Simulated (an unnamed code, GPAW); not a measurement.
# tolane-4,4'-dithiol between two Cu chains: relaxation, then transmission at several levels, part 2 of 4

Aim: the conductance of tolane-4,4'-dithiol between two Cu chains after relaxation, and whether geometry, basis or functional moves it most.

GPAW 26.7.0 and the unnamed code; unnamed-code plane waves; relaxation of the junction with the lead ends held (the session's first sound run).

So far. Step 2 (Relaxing the atoms): The relaxation lowered the energy of the cell by 2.15 eV.

## Step 3: Plane-wave reference (PBE)

A plane-wave run comes first: its basis does not favour the atoms, so it serves as the reference for the orbital bases.

This step: unnamed-code plane waves; Landauer transmission by layers, zero bias (unnamed code).

Contents of input.yaml:

```yaml
crystal:
  lattice:
    - [12.4199550294, 0.0, 0.0]
    - [0.0, 13.6394318595, 0.0]
    - [0.0, 0.0, 40.4856274977]
  atoms:
    - { symbol: Cu, position: [0.5, 0.5, 0.028405142] }
    - { symbol: Cu, position: [0.5, 0.5, 0.0852154261] }
    - { symbol: Cu, position: [0.5, 0.5, 0.1420257102] }
    - { symbol: Cu, position: [0.5, 0.5, 0.1988359943] }
    - { symbol: Cu, position: [0.5494108872, 0.5681871104, 0.2497138479] }
    - { symbol: Cu, position: [0.4776101163, 0.5065253259, 0.2989418445] }
    - { symbol: S, position: [0.3732648679, 0.5098814041, 0.3408912368] }
    - { symbol: H, position: [0.5869988585, 0.4750177965, 0.3754141766] }
    - { symbol: C, position: [0.4175605904, 0.5084213583, 0.3818096836] }
    - { symbol: C, position: [0.5231314596, 0.4886671494, 0.3932889569] }
    - { symbol: H, position: [0.255123336, 0.5421785445, 0.3976350157] }
    - { symbol: C, position: [0.3367513149, 0.5262512496, 0.4059483805] }
    - { symbol: C, position: [0.545925447, 0.4858997348, 0.4268100989] }
    - { symbol: H, position: [0.6277303677, 0.4702663941, 0.4350084316] }
    - { symbol: C, position: [0.359288986, 0.5232148165, 0.4393322643] }
    - { symbol: C, position: [0.4648135127, 0.502538993, 0.4510037984] }
    - { symbol: H, position: [0.2954283468, 0.5367549256, 0.4572132524] }
    - { symbol: C, position: [0.4862959122, 0.4989737633, 0.4851763515] }
    - { symbol: C, position: [0.5014298841, 0.4959825687, 0.5152504291] }
    - { symbol: C, position: [0.5239000776, 0.4916127253, 0.5493523141] }
    - { symbol: H, position: [0.6918147021, 0.4530337363, 0.5424085739] }
    - { symbol: H, position: [0.3627613482, 0.5280385735, 0.5660346396] }
    - { symbol: C, position: [0.629240469, 0.4681405795, 0.5605734531] }
    - { symbol: C, position: [0.444378281, 0.5101662677, 0.5738770375] }
    - { symbol: C, position: [0.6531037147, 0.4641783281, 0.5938548459] }
    - { symbol: C, position: [0.4685791857, 0.5066976302, 0.6073051301] }
    - { symbol: H, position: [0.7344867867, 0.4459328895, 0.6018352933] }
    - { symbol: H, position: [0.4060073328, 0.522007867, 0.6254589659] }
    - { symbol: C, position: [0.5739684949, 0.4842170371, 0.6183166615] }
    - { symbol: S, position: [0.6202395466, 0.4819281936, 0.6590447029] }
    - { symbol: Cu, position: [0.5181613287, 0.4881243358, 0.7014017917] }
    - { symbol: Cu, position: [0.4505633228, 0.4268705651, 0.7511934256] }
    - { symbol: Cu, position: [0.5, 0.5, 0.8011640057] }
    - { symbol: Cu, position: [0.5, 0.5, 0.8579742898] }
    - { symbol: Cu, position: [0.5, 0.5, 0.9147845739] }
    - { symbol: Cu, position: [0.5, 0.5, 0.971594858] }
kpoints:
  mp_grid: { grid: [1, 1, 2] }
hamiltonian:
  xc: pbe
scf:
  occupations: { method: fermi_dirac, width: 0.1 }
output:
  transmission:
    leads: [[0, 1]]
    e_range: [-2, 2]
    de: 0.025
    kmesh: [1, 1]
    reduced_basis: true
  write_potential: true
  write_density: true
  volumetric_format: npy
```

Started as:

```sh
> dft run input.yaml --threads 4 --pin off --max-ram 8192MiB --backend cpu --events-out ev --progress --plain --runs-dir out
```

Numbers of over 12 decimals in the logs are rounded to 6 here.

The log of the run:

```text
Engine: dft, aarch64-unknown-linux-gnu
Pseudopotentials: kind: paw
Pseudopotential: Cu, paw, valence charge 19, recommended cutoff 420 eV (normal), Cu.paw
Pseudopotential: S, paw, valence charge 6, recommended cutoff 420 eV (normal), S.paw
Pseudopotential: H, paw, valence charge 1, recommended cutoff 420 eV (normal), H.paw
Pseudopotential: C, paw, valence charge 4, recommended cutoff 420 eV (normal), C.paw
Functional definition: PBE
  parameter kappa = 0.804
  parameter beta = 0.066725
  exchange = pbe_x(kappa = kappa, mu = beta*pi^2/3)
  correlation = pbe_c(beta = beta)
Crystal: 36 atoms, lattice volume = 6858.311 Å³
Basis set: ecut = 420 eV, 134115 PW (Γ)
Bands: 188, of which v1, the nominal top of the filled ones, is band 152 counted from 1 (151 counted from 0)
Symmetry: 1 space group operations
Space group: P1 (ITA 1), of the structure as read, at distance tolerance 1.9e-4 Å
k-points: 2
Non-local potential: Cu, projectors of the file, l = 0: 3, l = 1: 2, l = 2: 3, l = 3: 1
Non-local potential: S, projectors of the file, l = 0: 2, l = 1: 2, l = 2: 2
Non-local potential: H, projectors of the file, l = 0: 2, l = 1: 1
Non-local potential: C, projectors of the file, l = 0: 2, l = 1: 2, l = 2: 1
PAW form: soft (Blöchl's): semilocal exchange-correlation on the pseudo side does not see the compensation charge
PAW one-centre angular grid: Cu, 590 points (default); XC on 64 Gauss nodes
PAW one-centre angular grid: S, 110 points (default); XC on 64 Gauss nodes
PAW one-centre angular grid: H, 110 points (default); XC on 64 Gauss nodes
PAW one-centre angular grid: C, 110 points (default); XC on 64 Gauss nodes
Initial density: superposition of atomic densities (neutral atoms: chi_scale 0, normalization atom), corrected by the library's trained network
Initial wavefunctions: pseudopotential atomic-orbital guess
Functional: x = pbe(κ = 0.804, μ = 0.219515), c = pbe(β = 0.066725)
SCF iter   1: F=—  HF=-84921.225067 eV  |F-HF|=—  |Δ(HF+E_count)|=         —  Δρ=2.01e-3  dr2=4.88e-1  ethr=1.77e-3  ⟨swp⟩=8.5  Hψ=1729  notcnv=0  defer=31
preconditioner: auto → LDOS  [metal: Δε(μ)=0.071 eV  Ē_g=7.213 eV  σ=0.100 eV  W_gap=0.17  n_scr=500 (ndim 8)  ℏωp=6.5 eV  f_vac=0.863  D(μ)=15.14/eV (n_scr^D=28)  β→1.0]
SCF iter   2: F=—  HF=-84921.207517 eV  |F-HF|=—  |Δ(HF+E_count)|=   1.76e-2  Δρ=1.23e-3  dr2=1.09e-1  ethr=1.60e-4  ⟨swp⟩=2.0  Hψ=664  notcnv=0  defer=38
SCF iter   3: F=—  HF=-84921.227583 eV  |F-HF|=—  |Δ(HF+E_count)|=   2.01e-2  Δρ=1.63e-3  dr2=1.32e-1  ethr=3.57e-5  ⟨swp⟩=2.0  Hψ=676  notcnv=0  defer=38
SCF iter   4: F=—  HF=-84921.210171 eV  |F-HF|=—  |Δ(HF+E_count)|=   1.74e-2  Δρ=3.88e-4  dr2=1.67e-2  ethr=3.57e-5  ⟨swp⟩=2.0  Hψ=467  notcnv=0  defer=38
SCF iter   5: F=—  HF=-84921.209943 eV  |F-HF|=—  |Δ(HF+E_count)|=   2.28e-4  Δρ=2.75e-4  dr2=5.96e-3  ethr=5.49e-6  ⟨swp⟩=2.0  Hψ=475  notcnv=0  defer=38
SCF iter   6: F=—  HF=-84921.210852 eV  |F-HF|=—  |Δ(HF+E_count)|=   9.09e-4  Δρ=1.15e-4  dr2=1.06e-3  ethr=1.96e-6  ⟨swp⟩=2.0  Hψ=497  notcnv=0  defer=38
SCF iter   7: F=—  HF=-84921.211337 eV  |F-HF|=—  |Δ(HF+E_count)|=   4.86e-4  Δρ=5.13e-5  dr2=2.22e-4  ethr=3.49e-7  ⟨swp⟩=2.0  Hψ=520  notcnv=0  defer=38
SCF iter   8: F=—  HF=-84921.211555 eV  |F-HF|=—  |Δ(HF+E_count)|=   2.18e-4  Δρ=3.40e-5  dr2=1.29e-4  ethr=7.31e-8  ⟨swp⟩=2.0  Hψ=529  notcnv=0  defer=38
SCF iter   9: F=—  HF=-84921.211680 eV  |F-HF|=—  |Δ(HF+E_count)|=   1.25e-4  Δρ=1.37e-5  dr2=2.31e-5  ethr=4.23e-8  ⟨swp⟩=1.0  Hψ=338  notcnv=0  defer=38
SCF iter  10: F=—  HF=-84921.212260 eV  |F-HF|=—  |Δ(HF+E_count)|=   5.80e-4  Δρ=7.17e-6  dr2=5.17e-6  ethr=7.60e-9  ⟨swp⟩=2.5  Hψ=553  notcnv=0  defer=38
SCF iter  11: F=—  HF=-84921.212277 eV  |F-HF|=—  |Δ(HF+E_count)|=   1.72e-5  Δρ=5.43e-6  dr2=2.50e-6  ethr=1.70e-9  ⟨swp⟩=2.0  Hψ=461  notcnv=0  defer=38
SCF iter  12: F=—  HF=-84921.212285 eV  |F-HF|=—  |Δ(HF+E_count)|=   7.44e-6  Δρ=2.98e-6  dr2=8.23e-7  ethr=8.22e-10  ⟨swp⟩=1.0  Hψ=338  notcnv=0  defer=38
SCF iter  13: F=—  HF=-84921.212288 eV  |F-HF|=—  |Δ(HF+E_count)|=   3.21e-6  Δρ=1.49e-6  dr2=1.96e-7  ethr=2.71e-10  ⟨swp⟩=2.0  Hψ=498  notcnv=0  defer=38
SCF iter  14: F=-84921.212291 eV  HF=-84921.212290 eV  |F-HF|=8.67e-7  |Δ(HF+E_count)|=   2.04e-6  Δρ=4.66e-7  dr2=2.06e-8  ethr=3.29e-11  ⟨swp⟩=23.0  Hψ=1781  notcnv=0
SCF 1 converged in 14 iterations: F = -84921.212291 eV  dr2 = 2.06e-8
[...]
WARN: The input density's exchange-correlation potential varies sharply where the density is thin. Do not read a vacuum level from v_tot or v_xc, or from such a field of the output density. On a cell that repeats whose density bears no net charge and no dipole along the vacuum's axis use v_es (v_loc + v_h of the components); under efield.dipole_correction with no amplitude use v_es + v_field, which holds any external [...]
SCF converged after 14 iterations
the last check of whether an eigenvalue changes by more than its tolerance under the output density was not made (no_room)
Free energy (F): -84921.212291 eV
Harris-Foulkes:  -84921.212290 eV  (|F-HF|=8.67e-7)
Internal energy: -84920.691976 eV  (E = F + TS)
E sigma→0 (E₀):  -84920.952134 eV
Entropy (-TS):   -0.520315 eV (-14.453 meV/atom)
Fermi energy:    -4.277054 eV
--- Per-component energies (eV) ---
  E_band       = -9605.503768
  E_kinetic    = 5174.045508
  E_local      = -156169.914038  (includes V_loc(G=0)·N_el)
  E_nonlocal   = 5248.510407
  E_hartree    = 72144.548369
  E_xc         = -1962.366447
  E_vxc        = -2415.549175  (∫ρ·V_xc dr)
  E_paw        = -22657.376611  (= ΣΔE_a)
  E_vpaw       = -5731.649247  (= ΣTr[D̂ρ^β])
  E_aug_tail   = -0.007482  (compensation charges beyond the density's cutoff)
  E_ewald      = 13301.868319
  E_smearing   = -0.520315  (= −TS)
  E_closure    = -0.000000  (closes the sum)
  Σ components = -84921.212291   (vs F -84921.212291, Δ=0.00e0)
--- Band table (eV) ---
  k-point 0: bands = [... 148 lower, -4.5683, -4.5113, -4.5086, -4.4684, -4.2445, -3.8671, -3.0521, -2.2240, ... 32 higher]
  k-point 1: bands = [... 148 lower, -4.5616, -4.5170, -4.5105, -4.3981, -4.3059, -3.8508, -3.0592, -2.2015, ... 32 higher]
Error: transmission: the layers need 6.93 GiB and 6.87 GiB are left: raise the memory limit; a lower cutoff, a narrower range of energies or a smaller cross-section takes less, and so, most of all in a narrow cell, do fewer energies or wavevectors
```

The job ended after 11 min (4 threads of Arm Neoverse N1, shared host; peak memory 7.2 GiB).

Reading the cycles: dr2 is the Hartree energy of the density residual (eV), the measure of convergence; HF is the Harris–Foulkes estimate of the energy, which meets the free energy F at convergence.

The run ended with an error after its SCF cycle had converged; no result of it is taken.

The program's message: “Error: transmission: the layers need 6.93 GiB and 6.87 GiB are left: raise the memory limit; a lower cutoff, a narrower range of energies or a smaller cross-section takes less, and so, most of all in …”

## Step 4: GPAW, dzp

The script solves lead and junction separately, takes H and S in the orbital basis, and joins semi-infinite leads through their self-energies; the dzp basis is the working standard.

This step: GPAW LCAO, PAW setups; Landauer transmission from Green's functions with principal layers (ASE), zero bias (GPAW 26.7.0).

Contents of run.py:

```python
import json
import numpy as np
from ase import Atoms
from ase.transport.calculators import TransportCalculator
from gpaw import GPAW, FermiDirac
from gpaw.lcao.tools import get_lcao_hamiltonian
from scipy.linalg import eigh

# The junction with lead layers at both ends, along the third cell vector
device = Atoms(
    ['Cu', 'Cu', 'Cu', 'Cu', 'Cu', 'Cu', 'S', 'H', 'C', 'C', 'H', 'C', 'C', 'H', 'C', 'C', 'H', 'C', 'C', 'C', 'H', 'H', 'C', 'C', 'C', 'C', 'H', 'H', 'C', 'S', 'Cu', 'Cu', 'Cu', 'Cu', 'Cu', 'Cu'],
    positions=[
        [6.20998, 6.81972, 1.15000],
        [6.20998, 6.81972, 3.45000],
        [6.20998, 6.81972, 5.75000],
        [6.20998, 6.81972, 8.05000],
        [6.82366, 7.74975, 10.10982],
        [5.93190, 6.90872, 12.10285],
        [4.63593, 6.95449, 13.80120],
        [7.29050, 6.47897, 15.19888],
        [5.18608, 6.93458, 15.45780],
        [6.49727, 6.66514, 15.92255],
        [3.16862, 7.39501, 16.09850],
        [4.18244, 7.17777, 16.43507],
        [6.78037, 6.62740, 17.27967],
        [7.79638, 6.41417, 17.61159],
        [4.46235, 7.13635, 17.78664],
        [5.77296, 6.85435, 18.25917],
        [3.66921, 7.32103, 18.51057],
        [6.03977, 6.80572, 19.64267],
        [6.22774, 6.76492, 20.86024],
        [6.50682, 6.70532, 22.24087],
        [8.59231, 6.17912, 21.95975],
        [4.50548, 7.20215, 22.91627],
        [7.81514, 6.38517, 22.69517],
        [5.51916, 6.95838, 23.23377],
        [8.11152, 6.33113, 24.04259],
        [5.81973, 6.91107, 24.58713],
        [9.12229, 6.08227, 24.36568],
        [5.04259, 7.11989, 25.32210],
        [7.12866, 6.60445, 25.03294],
        [7.70335, 6.57323, 26.68184],
        [6.43554, 6.65774, 28.39669],
        [5.59598, 5.82227, 30.41254],
        [6.20998, 6.81972, 32.43563],
        [6.20998, 6.81972, 34.73563],
        [6.20998, 6.81972, 37.03563],
        [6.20998, 6.81972, 39.33563]],
    cell=[[12.41996, 0.0, 0.0], [0.0, 13.63943, 0.0], [0.0, 0.0, 40.48563]],
    pbc=True)

# One principal layer of the lead: the first 3 atoms of the device
lead = Atoms(
    ['Cu', 'Cu', 'Cu'],
    positions=[
        [6.20998, 6.81972, 1.15000],
        [6.20998, 6.81972, 3.45000],
        [6.20998, 6.81972, 5.75000]],
    cell=[[12.41996, 0.0, 0.0], [0.0, 13.63943, 0.0], [0.0, 0.0, 6.9]],
    pbc=True)

settings = dict(mode='lcao', basis='dzp', xc='PBE', h=0.2,
                occupations=FermiDirac(0.1), maxiter=250,
                mixer=dict(beta=0.1, nmaxold=8, weight=100.0),
                convergence=dict(density=0.0001))
energies = np.arange(-2, 2 + 1e-9, 0.025)
eta = 0.0001
n1, n2 = 1, 1
# k and -k transmit alike, so half of the mesh across the current serves
mesh = [(i, j) for i in range(n1) for j in range(n2) if (i, j) <= (-i % n1, -j % n2)]
weights = np.array([1 if (i, j) == (-i % n1, -j % n2) else 2 for i, j in mesh]) / (n1 * n2)

# [... helper functions left out ...]
fermi_lead = ground_state(lead, (1, 1, 16), 'lead.txt')
fermi_device = ground_state(device, (1, 1, 2), 'device.txt')
# [... loop over the mesh left out, but for ...]
        # Shift the lead onto the potential of the device's first layer
        shift = ((H[:, 0, 0] - H0[:, 0, 0]) / S0[0, 0]).real.mean()
# [...]
kT = 8.617333e-5 * 300
bias = [0.1, 0.2, 0.5, 1.0, 1.5, 2.0]
# [... integrals and printing left out ...]
```

Started as:

```sh
> OMP_NUM_THREADS=1 OPENBLAS_NUM_THREADS=1 python run.py
```

The log of the run:

```text
basis functions: device 428, principal layer 45
Fermi level: lead -4.0934 eV, device -3.9240 eV; lead shifted by -0.0155 eV
largest coupling past the next layer 4.59e-05 eV, largest misfit of the first layer 0.059 eV
  E-E_F (eV)   T (one spin)  channels
    -2.000    7.3826e-01    1.0000
    -1.975    6.2325e-01    1.0000
    -1.950    5.4980e-01    1.0000
    -1.925    5.1086e-01    1.0000
    -1.900    4.9909e-01    1.0000
    -1.875    5.0969e-01    1.0000
    -1.850    5.3937e-01    1.0000
    -1.825    5.8405e-01    1.0000
    -1.800    6.3521e-01    1.0000
    -1.775    6.7322e-01    1.0000
    -1.750    6.1212e-01    3.0000
    -1.725    5.1941e-01    3.0000
    -1.700    3.9197e-01    3.0000
    -1.675    8.6106e-01    3.0000
    -1.650    6.7045e-01    3.0000
    -1.625    7.6884e-01    3.0000
[...]
1.825    1.4851e-04    1.0000
     1.850    1.6551e-04    1.0000
     1.875    1.8659e-04    1.0000
     1.900    2.1318e-04    1.0000
     1.925    2.4736e-04    1.0000
     1.950    2.9236e-04    1.0000
     1.975    3.5338e-04    1.0000
     2.000    4.3919e-04    1.0000
conductance at 300 K: 0.4619 G0 a cell; thermopower 60.87 uV/K
current from the zero-bias T(E) at 0.1 V: 3.325 uA
current from the zero-bias T(E) at 0.2 V: 5.5228 uA
current from the zero-bias T(E) at 0.5 V: 8.0262 uA
current from the zero-bias T(E) at 1.0 V: 14.67 uA
current from the zero-bias T(E) at 1.5 V: 21.489 uA
current from the zero-bias T(E) at 2.0 V: 27.956 uA
```

Numbers from this step:

| Item | Value |
| --- | --- |
| conductance | 0.4619 G₀ |
| largest coupling past the next principal layer | 4.59e-5 eV |
| largest misfit of the first principal layer | 0.05874 eV |
| shift that aligns the lead | -0.01555 eV |
| basis functions of the junction | 428 |
| basis functions of a principal layer | 45 |
| transmission at the Fermi level (one spin) | 0.5433 |
| open channels of the lead at the Fermi level (one spin) | 1 |

One spin. Transmission, zone mean against energy, zero at the Fermi level:

| energy (eV) | transmission, zone mean |
| --- | --- |
| -2.000 | 0.738 |
| -1.900 | 0.499 |
| -1.800 | 0.635 |
| -1.700 | 0.392 |
| -1.675 | 0.861 |
| -1.600 | 0.787 |
| -1.525 | 0.989 |
| -1.500 | 0.664 |
| -1.400 | 0.768 |
| -1.375 | 0.941 |
| -1.300 | 0.539 |
| -1.200 | 0.00491 |
| -1.100 | 0.103 |
| -1.000 | 0.236 |
| -0.900 | 0.532 |
| -0.800 | 0.0906 |
| -0.700 | 0.506 |
| -0.600 | 0.185 |
| -0.500 | 0.490 |
| -0.475 | 0.971 |
| -0.400 | 0.296 |
| -0.300 | 0.130 |
| -0.200 | 0.121 |
| -0.100 | 0.261 |
| -0.025 | 0.986 |
| 0.000 | 0.543 |
| 0.100 | 0.0322 |
| 0.200 | 0.00690 |
| 0.300 | 0.00239 |
| 0.400 | 0.00107 |
| 0.500 | 5.6e-4 |
| 0.600 | 3.3e-4 |
| 0.700 | 2.1e-4 |
| 0.800 | 1.5e-4 |
| 0.900 | 1.1e-4 |
| 1.000 | 9.0e-5 |
| 1.100 | 7.7e-5 |
| 1.200 | 6.9e-5 |
| 1.300 | 6.6e-5 |
| 1.400 | 6.6e-5 |
| 1.500 | 7.0e-5 |
| 1.600 | 8.0e-5 |
| 1.700 | 9.9e-5 |
| 1.800 | 1.3e-4 |
| 1.900 | 2.1e-4 |
| 2.000 | 4.4e-4 |

Crossings of the lead's bands, unfolded to its shortest repeat. The open channels, zone mean by energy, zero at the Fermi level:

| energy (eV) | open channels, zone mean |
| --- | --- |
| -2.000 | 1 |
| -1.800 | 1 |
| -1.600 | 3 |
| -1.400 | 3 |
| -1.200 | 4 |
| -1.000 | 4 |
| -0.800 | 6 |
| -0.600 | 6 |
| -0.400 | 4 |
| -0.200 | 3 |
| 0.000 | 1 |
| 0.200 | 1 |
| 0.400 | 1 |
| 0.600 | 1 |
| 0.800 | 1 |
| 1.000 | 1 |
| 1.200 | 1 |
| 1.400 | 1 |
| 1.600 | 1 |
| 1.800 | 1 |
| 2.000 | 1 |

Not self-consistent under bias; the bias window is split evenly. The current through one cell, from the zero-bias transmission by bias:

| bias (V) | current through one cell, from the zero-bias transmission (μA) |
| --- | --- |
| 0.100 | 3.33 |
| 0.200 | 5.52 |
| 0.500 | 8.03 |
| 1.000 | 14.7 |
| 1.500 | 21.5 |
| 2.000 | 28.0 |

The transmission of the three most open eigenchannels by energy, zero at the Fermi level:

| energy (eV) | channel 1 | channel 2 | channel 3 |
| --- | --- | --- | --- |
| -2.000 | 0.738 | 0 | 0 |
| -1.900 | 0.499 | 0 | 0 |
| -1.800 | 0.635 | 0 | 0 |
| -1.700 | 0.392 | 3.5e-9 | 1.0e-10 |
| -1.600 | 0.787 | 5.0e-9 | 7.6e-10 |
| -1.500 | 0.664 | 8.3e-7 | 2.9e-9 |
| -1.400 | 0.768 | 2.5e-5 | 1.2e-8 |
| -1.300 | 0.539 | 1.2e-6 | 3.4e-8 |
| -1.200 | 0.00462 | 2.9e-4 | 1.7e-7 |
| -1.100 | 0.103 | 1.2e-4 | 2.3e-7 |
| -1.000 | 0.236 | 1.2e-5 | 6.5e-8 |
| -0.900 | 0.532 | 4.2e-6 | 3.2e-9 |
| -0.800 | 0.0905 | 8.3e-5 | 4.2e-9 |
| -0.700 | 0.506 | 1.5e-5 | 1.4e-9 |
| -0.600 | 0.185 | 4.4e-6 | 2.9e-10 |
| -0.500 | 0.490 | 2.7e-7 | 1.1e-10 |
| -0.400 | 0.296 | 2.6e-8 | 5.1e-11 |
| -0.300 | 0.130 | 5.9e-9 | 2.4e-11 |
| -0.200 | 0.121 | 6.0e-10 | 2.6e-11 |
| -0.100 | 0.261 | 0 | 0 |
| 0.000 | 0.543 | 0 | 0 |
| 0.100 | 0.0322 | 0 | 0 |
| 0.200 | 0.00690 | 0 | 0 |
| 0.300 | 0.00239 | 0 | 0 |
| 0.400 | 0.00107 | 0 | 0 |
| 0.500 | 5.6e-4 | 0 | 0 |
| 0.600 | 3.3e-4 | 0 | 0 |
| 0.700 | 2.1e-4 | 0 | 0 |
| 0.800 | 1.5e-4 | 0 | 0 |
| 0.900 | 1.1e-4 | 0 | 0 |
| 1.000 | 9.0e-5 | 0 | 0 |
| 1.100 | 7.7e-5 | 0 | 0 |
| 1.200 | 6.9e-5 | 0 | 0 |
| 1.300 | 6.6e-5 | 0 | 0 |
| 1.400 | 6.6e-5 | 0 | 0 |
| 1.500 | 7.0e-5 | 0 | 0 |
| 1.600 | 8.0e-5 | 0 | 0 |
| 1.700 | 9.9e-5 | 0 | 0 |
| 1.800 | 1.3e-4 | 0 | 0 |
| 1.900 | 2.1e-4 | 0 | 0 |
| 2.000 | 4.4e-4 | 0 | 0 |

Couplings past the next layer reach 4.6e-5 eV, small enough to drop; the matrix elements of the cell's first layer differ from the bulk lead's by up to 0.059 eV. That layer keeps its own values in the calculation, and only beyond it is the lead taken as perfect. The Fermi levels of lead and junction count from different zeros of potential, one for each periodic cell; with both set to zero, the small remaining shift is what aligns them. By hand: G = 0.4619 × 77.48 μS = 35.8 μS, a resistance of 27.9 kΩ; at 0.1 V a linear junction would pass 3.58 μA, and the integral over the bias window gives 3.33 μA.

[end of part 2 of 4]

[Logs are printed without paths, hosts, clocks, repeated set-up lines and the standing remarks that a program may print on its own settings, such as how far it seeks lower states.]

[Hosts, paths, dates, database ids (printed as entryN), source tags and the programs' standing remarks are cut or masked in the printed files.]
